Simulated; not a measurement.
# Sc2NS2 MXene bilayer (AA) in a perpendicular field, part 3 of 4

Wanted: the out-of-plane response of the Sc2NS2 MXene bilayer (AA). A positive field points along +c.

Plane-wave DFT, PBE-D4, built-in PAW.

So far. Step 8 (Atoms held, field 0.3 V/Å): The dipole is 0.260 e·Å.

### Step 9. Response, atoms held

This step: plane-wave DFT, PBE-D4, built-in PAW; response to a field along the normal, atoms held.

The dipoles give the slope, and the difference of two potentials shows where the field is screened.

This step gave:

```yaml
equivalent_conductor_thickness_p_eps_0ae: 16.67 Å
distance_between_the_outer_atoms: 14.75 Å
```

The dipole of the cell by applied field:

```
applied field (V/Å)  dipole of the cell (e·Å)
             -0.050                   -0.0434
              0.000                         0
              0.050                    0.0434
              0.100                    0.0867
              0.200                     0.173
              0.300                     0.260
```

Local field over the applied field, running mean. From the potentials at -0.05 and 0.05 V/Å; running mean over 2.5 Å. Table of local field over applied field by z:

```
z (Å)  local field over applied field
  4.5                           0.999
  5.0                           0.998
  5.5                           0.993
  6.0                           0.978
  6.5                           0.937
  7.0                           0.844
  7.5                           0.696
  8.0                           0.520
  8.5                           0.330
  9.0                           0.160
  9.5                          0.0530
 10.0                         0.00685
 10.5                        -0.00889
 11.0                        -0.00120
 11.5                          0.0109
 12.0                          0.0137
 12.5                          0.0117
 13.0                          0.0108
 13.5                         0.00964
 14.0                         0.00776
 14.5                         0.00492
 15.0                         0.00183
 15.5                         -4.8e-4
 16.0                        -0.00171
 16.5                        -0.00192
 17.0                        -0.00120
 17.5                          5.5e-4
 18.0                         0.00340
 18.5                         0.00645
 19.0                         0.00886
 19.5                          0.0103
 20.0                          0.0111
 20.5                          0.0127
 21.0                          0.0134
 21.5                         0.00544
 22.0                        -0.00714
 22.5                        -0.00402
 23.0                          0.0244
 23.5                          0.0984
 24.0                           0.240
 24.5                           0.426
 25.0                           0.612
 25.5                           0.776
 26.0                           0.898
 26.5                           0.963
 27.0                           0.988
 27.5                           0.996
 28.0                           0.999
 28.5                           1.000
```

Electrons, planar mean, per unit field. The induced electron density by z:

```
z (Å)  induced electron density (e/Å³ per V/Å)
    5                                   7.5e-6
    6                                   9.3e-5
    7                                   8.5e-4
    8                                  0.00356
    9                                  0.00152
   10                                  -3.9e-4
   11                                   9.9e-6
   12                                   5.6e-5
   13                                  -6.3e-5
   14                                   8.0e-5
   15                                   5.5e-5
   16                                  -2.0e-5
   17                                   3.2e-5
   18                                  -9.4e-5
   19                                  -4.2e-5
   20                                   6.2e-5
   21                                  -3.2e-5
   22                                   3.6e-4
   23                                  -2.3e-4
   24                                 -0.00148
   25                                 -0.00296
   26                                  -5.1e-4
   27                                  -5.0e-5
   28                                  -3.9e-6
```

By hand: between -0.05 and 0.05 V/Å the dipole changes by 0.08673 e·Å, a slope of 0.8673 e·Å²/V. A perfect conductor of thickness t has p = ε₀AEt, so t = 180.95 × 0.8673 / 9.413 = 16.67 Å (e/ε₀ = 180.95 V·Å, A in Å²).

The induced dipole is that of a conductor 16.67 Å thick.

### Step 10. Field on, atoms free, field 0.1 V/Å

This step: plane-wave DFT, PBE-D4, built-in PAW.

Now the atoms may follow the field. A weak field makes forces of meV/Å to tens of meV/Å, so the force tolerance is set well below the usual one.

input.yaml

```yaml
crystal:
  lattice:
    - [3.2967840832, 0.0, 0.0]
    - [-1.6483920416, 2.8550987668, 0.0]
    - [0.0, 0.0, 32.7477577336]
  atoms:
    - { symbol: S, position: [0.3333333333, 0.6666666667, 0.2748279767] }
    - { symbol: Sc, position: [0.6666666667, 0.3333333333, 0.3257707802] }
    - { symbol: "N", position: [0.0, 0.0, 0.3643019259] }
    - { symbol: Sc, position: [0.3333333333, 0.6666666667, 0.4031223738] }
    - { symbol: S, position: [0.6666666667, 0.3333333333, 0.4536832654] }
    - { symbol: S, position: [0.3333333333, 0.6666666667, 0.5463167346] }
    - { symbol: Sc, position: [0.6666666667, 0.3333333333, 0.5968776262] }
    - { symbol: "N", position: [0.0, 0.0, 0.6356980741] }
    - { symbol: Sc, position: [0.3333333333, 0.6666666667, 0.6742292198] }
    - { symbol: S, position: [0.6666666667, 0.3333333333, 0.7251720233] }
kpoints:
  mp_grid: { grid: [12, 12, 1] }
hamiltonian:
  xc: pbe
  dispersion: d4
scf:
  occupations: { method: fermi_dirac, width: 0.05 }
  convergence: { dr2_threshold: 1.0e-10 }
efield:
  axis: 3
  dipole_correction: true
  ramp_position: 0.9618
  ramp_width: 0.0763
  amplitude: 0.1
relax:
  f_tol: 0.001
  max_steps: 60
output:
  write_potential: true
  write_density: true
  volumetric_format: npy
```

Run with:

```console
$ dft run input.yaml --threads 4 --pin off --max-ram 12288MiB --backend cpu --events-out ev --progress --plain --runs-dir out
```

Numbers of over 12 decimals in the logs are rounded to 6 here.

The program printed:

```text
[...]
Crystal: 10 atoms, lattice volume = 308.243 Å³
Basis set: ecut = 420 eV, 6121 PW (Γ), exchange–correlation on 48×48×450 points (8 copies of the dense FFT grid, shifted against one another)
Bands: 49, of which v1, the nominal top of the filled ones, is band 39 counted from 1 (38 counted from 0)
Symmetry: 6 space group operations
k-points: 19 of 144 (time reversal used)
[...]
SCF iter   1: F=—  HF=-12942.637286 eV  |F-HF|=—  |Δ(HF+E_count)|=         —  Δρ=7.38e-2  dr2=2.76e1  ethr=3.10e-3  p=0.088 e·Å  D=5.17e-2 V/Å  ΔV_dip=-1.69 eV  dr2_dipole=9.77e-5  V_vac-E_F(+/−)=9.25/7.98 eV  ⟨swp⟩=7.5  Hψ=4091  notcnv=0  defer=19
[...]
SCF iter  14: F=-12936.516447 eV  HF=-12936.516447 eV  |F-HF|=3.64e-11  |Δ(HF+E_count)|=  1.76e-10  Δρ=5.61e-8  dr2=1.19e-11  ethr=1.00e-12  p=0.087 e·Å  D=5.09e-2 V/Å  ΔV_dip=-1.67 eV  dr2_dipole=1.09e-13  V_vac-E_F(+/−)=7.41/6.12 eV  ⟨swp⟩=7.1  Hψ=4351  notcnv=0
SCF 1 converged in 14 iterations: F = -12936.516447 eV  dr2 = 1.19e-11
[...]
relax step   1: F+E_penalty+E_count = -12936.51644650 eV  Δ(F+E_penalty+E_count) = +0.000e0 eV  max|allowed force component| = 6.439e-3 eV/Å  Δτ_max = 0.0000 Å  (14 SCF iters, accepted)
[...]
SCF iter   7: F=-12936.516450 eV  HF=-12936.516450 eV  |F-HF|=1.15e-10  |Δ(HF+E_count)|=   3.60e-9  Δρ=1.62e-7  dr2=9.37e-11  ethr=1.00e-12  p=0.087 e·Å  D=5.10e-2 V/Å  ΔV_dip=-1.67 eV  dr2_dipole=6.14e-13  V_vac-E_F(+/−)=7.41/6.12 eV  ⟨swp⟩=8.4  Hψ=5382  notcnv=0
SCF 2 converged in 7 iterations: F = -12936.516450 eV  dr2 = 9.37e-11
[...]
relax step   2: F+E_penalty+E_count = -12936.51645019 eV  Δ(F+E_penalty+E_count) = -3.694e-6 eV  max|allowed force component| = 3.633e-3 eV/Å  Δτ_max = 0.0020 Å  (7 SCF iters, accepted)
SCF iter   1: F=—  HF=-12936.516613 eV  |F-HF|=—  |Δ(HF+E_count)|=         —  Δρ=6.47e-5  dr2=9.11e-5  ethr=2.64e-6  p=0.087 e·Å  D=5.10e-2 V/Å  ΔV_dip=-1.67 eV  dr2_dipole=9.91e-6  V_vac-E_F(+/−)=7.41/6.12 eV  ⟨swp⟩=1.0  Hψ=1235  notcnv=0  defer=55
[...]
SCF iter   7: F=-12936.516453 eV  HF=-12936.516453 eV  |F-HF|=9.46e-11  |Δ(HF+E_count)|=  8.48e-10  Δρ=6.08e-8  dr2=1.49e-11  ethr=1.00e-12  p=0.087 e·Å  D=5.10e-2 V/Å  ΔV_dip=-1.67 eV  dr2_dipole=8.64e-14  V_vac-E_F(+/−)=7.41/6.12 eV  ⟨swp⟩=7.8  Hψ=4980  notcnv=0
SCF 3 converged in 7 iterations: F = -12936.516453 eV  dr2 = 1.49e-11
relax step   3: F+E_penalty+E_count = -12936.51645284 eV  Δ(F+E_penalty+E_count) = -2.641e-6 eV  max|allowed force component| = 9.573e-4 eV/Å  Δτ_max = 0.0011 Å  (7 SCF iters, accepted)
[...]
the band table was solved once a step of the walk had ended and its energy, with any forces and stress, was formed, with the checks that follow a solve (5476 applications of the Hamiltonian). They found nothing against the state; the energy, forces and stress were not computed again (output.eigenvalues in the input reference)
SCF converged after 7 iterations
Free energy (F): -12936.516453 eV
[...]
Internal energy: -12936.476807 eV  (E = F + TS)
E sigma→0 (E₀):  -12936.496630 eV
Entropy (-TS):   -0.039646 eV (-3.965 meV/atom)
Fermi energy:    1.295171 eV
Dipole field:    D = 0.050989 V/Å  (p = 0.086858 e·Å, saw-weighted, corrected)
Work function:   not extracted (applied field tilts the vacuum); planar V_es + V_field profile in the machine report
[...]
--- Forces (eV/Å), atoms counted from 1 ---
  atom   1  S      0.00000000    -0.00000000    -0.00037753
  atom   2  Sc     0.00000000     0.00000000     0.00011462
  atom   3  N     -0.00000000    -0.00000000    -0.00041586
  atom   4  Sc    -0.00000000    -0.00000000     0.00095727
  atom   5  S      0.00000000     0.00000000    -0.00038613
  atom   6  S      0.00000000    -0.00000000    -0.00043780
  atom   7  Sc     0.00000000     0.00000000     0.00084960
  atom   8  N      0.00000000     0.00000000    -0.00068780
  atom   9  Sc    -0.00000000    -0.00000000     0.00071046
  atom  10  S      0.00000000     0.00000000    -0.00032674
  max |Σ_I F_I| component: 9.75e-8 eV/Å
--- Band table (eV; the first three rows and the last of 19) ---
  k-point 0: bands = [... 35 lower, 1.5967, 2.2850, 2.2850, 2.3293, 2.3293, 3.7938, 3.8927, 3.8927, ... 6 higher]
  k-point 1: bands = [... 35 lower, 1.5551, 1.7368, 1.7836, 2.0814, 2.1298, 3.7009, 3.7542, 4.0077, ... 6 higher]
  k-point 2: bands = [... 35 lower, 1.1456, 1.3563, 1.4182, 1.7226, 1.7796, 3.2700, 3.3449, 4.2895, ... 6 higher]
  k-point 18: bands = [... 35 lower, -0.7900, -0.1021, -0.0825, 0.0128, 0.0132, 4.5866, 4.5868, 4.5891, ... 6 higher]
--- Relaxed structure (3 steps of the walk, 3 accepted, 0 SCFs on fresh bases) ---
  F+E_penalty+E_count = -12936.51645284 eV   max|allowed force component| = 9.573e-4 eV/Å
  atoms:
    - { symbol: S, position: [0.333333, 0.666667, 0.274829] }
    - { symbol: Sc, position: [0.666667, 0.333333, 0.325756] }
    - { symbol: N, position: [0, 0, 0.364269] }
    - { symbol: Sc, position: [0.333333, 0.666667, 0.403094] }
    - { symbol: S, position: [0.666667, 0.333333, 0.453654] }
    - { symbol: S, position: [0.333333, 0.666667, 0.546333] }
    - { symbol: Sc, position: [0.666667, 0.333333, 0.596904] }
    - { symbol: N, position: [0, 0, 0.635711] }
    - { symbol: Sc, position: [0.333333, 0.666667, 0.674246] }
    - { symbol: S, position: [0.666667, 0.333333, 0.725205] }
```

The job ended after 22 s (4 threads of Intel Xeon Platinum 8488C (Sapphire Rapids), shared host; peak memory 0.83 GiB).

No atom moved by 0.005 Å in the relaxation.

Numbers from this step:

```
energy at zero smearing : -12936.4966 eV
dipole along the normal : 0.08686 e·Å
```

The relaxation took 3 steps and lowered the energy by 6.3e-6 eV; the largest force on the free atoms ends at 9.6e-4 eV/Å.

The dipole is 0.0869 e·Å.

### Step 11. Relaxing in the field, field -0.1 V/Å

The opposite sign, again from the field-free geometry; the difference of the two cancels what relaxes without a field.

input.yaml, as its differences from that of step 10:

```diff
@@ -29,3 +29,3 @@
   ramp_width: 0.0763
-  amplitude: 0.1
+  amplitude: -0.1
 relax:
```

The program printed:

```text
[...]
Crystal: 10 atoms, lattice volume = 308.243 Å³
Basis set: ecut = 420 eV, 6121 PW (Γ), exchange–correlation on 48×48×450 points (8 copies of the dense FFT grid, shifted against one another)
Bands: 49, of which v1, the nominal top of the filled ones, is band 39 counted from 1 (38 counted from 0)
Symmetry: 6 space group operations
k-points: 19 of 144 (time reversal used)
[...]
- { symbol: N, position: [0, 0, 0.364289] }
    - { symbol: Sc, position: [0.333333, 0.666667, 0.403096] }
    - { symbol: S, position: [0.666667, 0.333333, 0.453667] }
    - { symbol: S, position: [0.333333, 0.666667, 0.546346] }
    - { symbol: Sc, position: [0.666667, 0.333333, 0.596906] }
    - { symbol: N, position: [0, 0, 0.635731] }
    - { symbol: Sc, position: [0.333333, 0.666667, 0.674244] }
    - { symbol: S, position: [0.666667, 0.333333, 0.725171] }
[key lines of the parts left out:]
SCF converged after 7 iterations
Free energy (F): -12936.516453 eV
Fermi energy:    1.295010 eV
Dipole field:    D = -0.050989 V/Å  (p = -0.086858 e·Å, saw-weighted, corrected)
```

Elapsed: 21 s, on 4 threads; peak memory 0.83 GiB; 81 s of CPU time.

Hardly anything moved in the relaxation; the energy changed by under 0.2 meV an atom.

This step gave:

```yaml
dipole_along_the_normal: -0.08686 e·Å
```

The relaxation took 3 steps and lowered the energy by 6.3e-6 eV; the largest force on the free atoms ends at 9.6e-4 eV/Å.

The dipole is -0.0869 e·Å.

### Step 12. Response, atoms relaxed

This step: plane-wave DFT, PBE-D4, built-in PAW; response to a field along the normal, atoms relaxed.

The same analysis on the two relaxed runs holds the ionic part too; their mesh is coarser, so small differences from the held value can come from that.

This step gave:

| Quantity | Value |
| --- | --- |
| equivalent conductor thickness p/(ε₀AE) | 16.70 Å |

Table of dipole of the cell by applied field:

```
applied field (V/Å)  dipole of the cell (e·Å)
            -0.1000                   -0.0869
             0.1000                    0.0869
```

Local field over the applied field, running mean. From the potentials at -0.1 and 0.1 V/Å; running mean over 2.5 Å. Table of local field over applied field by z:

z (Å), local field over applied field and a bar from the least value:
```
        5      0.998 ##############################
        6      0.979 #############################
        7      0.874 ##########################
        8      0.507 ###############
        9      0.156 #####
       10     -0.016 
       11      0.036 ##
       12      0.006 #
       13      0.006 #
       14      0.014 #
       15      0.002 #
       16     -0.012 
       17     -0.001 
       18      0.004 #
       19     -0.002 
       20      0.017 #
       21      0.004 #
       22      0.024 #
       23     -0.007 
       24      0.230 #######
       25      0.612 ###################
       26      0.913 ###########################
       27      0.988 ##############################
       28      0.999 ##############################
```

The induced electron density oscillates, so the rows of the table below give means over windows of 1 Å about each position, cut where the curve ends. Its maxima inside the range that stand out by 2 % of the span (Å: e/Å³ per V/Å): 7.9: 0.00210, 9.6: 0.00298, 11.5: 0.00275, 13.0: -8.9e-5, 14.1: 9.3e-4, 17.2: 0.00105, 19.2: 3.0e-4, 20.4: 0.00226, 22.3: 2.0e-4, 24.3: -3.1e-4. Its minima: 8.4: 3.2e-4, 10.5: -1.9e-4, 12.4: -0.00226, 13.5: -3.2e-4, 15.6: -0.00105, 18.6: -9.3e-4, 19.8: 1.0e-4, 21.2: -0.00275, 23.1: -0.00298, 24.9: -0.00209.

Electrons, planar mean, per unit field. The induced electron density by z; means over each step:

z (Å), induced electron density (e/Å³ per V/Å) and a bar from the least value:
```
        5    0.00001 #################
        6    0.00011 ##################
        7    0.00086 #########################
        8    0.00144 ##############################
        9    0.00146 ##############################
       10    0.00131 #############################
       11    0.00126 ############################
       12   -0.00016 ################
       13   -0.00043 #############
       14    0.00043 #####################
       15   -0.00020 ###############
       16   -0.00048 #############
       17    0.00067 #######################
       18   -0.00016 ################
       19   -0.00020 ###############
       20    0.00088 #########################
       21   -0.00098 ########
       22   -0.00061 ############
       23   -0.00191 
       24   -0.00102 ########
       25   -0.00167 ##
       26   -0.00055 ############
       27   -0.00006 ################
       28   -0.00001 #################
```

The induced dipole is that of a conductor 16.70 Å thick.

### Step 13. Varying the input: basis.ecutrho_ratio = 12

This step: plane-wave DFT, PBE-D4, built-in PAW.

A run with a changed input: it repeats the earlier run at 0.05 V/Å with basis.ecutrho_ratio to 12.

input.yaml, as its differences from that of step 11:

```diff
@@ -17,3 +17,6 @@
 kpoints:
-  mp_grid: { grid: [12, 12, 1] }
+  mp_grid: { grid: [18, 18, 1] }
+  band_path:
+    path: [[0, 0, 0], [0.5, 0, 0], [0.33333333, 0.33333333, 0], [0, 0, 0]]
+    npoints: 16
 hamiltonian:
@@ -27,8 +30,5 @@
   dipole_correction: true
-  ramp_position: 0.9618
-  ramp_width: 0.0763
-  amplitude: -0.1
-relax:
-  f_tol: 0.001
-  max_steps: 60
+  ramp_position: 0.97
+  ramp_width: 0.06
+  amplitude: 0.05
 output:
@@ -37 +37,3 @@
   volumetric_format: npy
+basis:
+  ecutrho_ratio: 12
```

The program printed:

```text
[...]
Crystal: 10 atoms, lattice volume = 308.243 Å³
Basis set: ecut = 420 eV, 6121 PW (Γ)
Bands: 49, of which v1, the nominal top of the filled ones, is band 39 counted from 1 (38 counted from 0)
Symmetry: 6 space group operations
k-points: 37 of 324 (time reversal used)
[...]
SCF iter   1: F=—  HF=-12942.629098 eV  |F-HF|=—  |Δ(HF+E_count)|=         —  Δρ=7.38e-2  dr2=2.76e1  ethr=3.10e-3  p=0.044 e·Å  D=2.59e-2 V/Å  ΔV_dip=-0.85 eV  dr2_dipole=8.40e-6  V_vac-E_F(+/−)=8.96/8.30 eV  ⟨swp⟩=7.4  Hψ=7961  notcnv=0  defer=37
[...]
SCF iter  13: F=-12936.508643 eV  HF=-12936.508643 eV  |F-HF|=4.55e-11  |Δ(HF+E_count)|=  1.89e-10  Δρ=1.45e-7  dr2=6.39e-11  ethr=1.00e-12  p=0.043 e·Å  D=2.55e-2 V/Å  ΔV_dip=-0.83 eV  dr2_dipole=2.94e-13  V_vac-E_F(+/−)=7.12/6.44 eV  ⟨swp⟩=16.2  Hψ=7669  notcnv=0
SCF 1 converged in 13 iterations: F = -12936.508643 eV  dr2 = 6.39e-11
[...]
SCF converged after 13 iterations
Free energy (F): -12936.508643 eV
[...]
Internal energy: -12936.468166 eV  (E = F + TS)
E sigma→0 (E₀):  -12936.488405 eV
Entropy (-TS):   -0.040478 eV (-4.048 meV/atom)
Fermi energy:    1.293855 eV
Dipole field:    D = 0.025457 V/Å  (p = 0.043365 e·Å, saw-weighted, corrected)
Work function:   not extracted (applied field tilts the vacuum); planar V_es + V_field profile in the machine report
[...]
--- Band table (eV; the first three rows and the last of 37) ---
  k-point 0: bands = [... 35 lower, 1.5966, 2.2850, 2.2850, 2.3292, 2.3292, 3.7945, 3.8942, 3.8942, ... 6 higher]
  k-point 1: bands = [... 35 lower, 1.5786, 2.0170, 2.0641, 2.1856, 2.2318, 3.7785, 3.8419, 3.9357, ... 6 higher]
  k-point 2: bands = [... 35 lower, 1.4615, 1.4710, 1.5207, 1.9622, 2.0129, 3.5834, 3.6387, 4.0958, ... 6 higher]
  k-point 36: bands = [... 35 lower, -0.7894, -0.0970, -0.0860, 0.0123, 0.0124, 4.5874, 4.5888, 4.5901, ... 6 higher]
```

The job ended after 31 s (4 threads; peak memory 1.4 GiB).

Numbers from this step:

| Item | Value |
| --- | --- |
| energy at zero smearing | -12936.4884 eV |
| dipole along the normal | 0.04337 e·Å |

(Part 3 of 4 ends here.)

[Logs are printed without paths, hosts, clocks, repeated set-up lines and the standing remarks that a program may print on its own settings, such as how far it seeks lower states.]

[Hosts, paths, dates, database ids (printed as entryN), source tags and the programs' standing remarks are cut or masked in the printed files.]

[Maps of the electrostatic potential energy from the program leave out the sawtooth potential of an applied field or a dipole correction, so their vacuum need not be flat; planar profiles and work functions include it.]
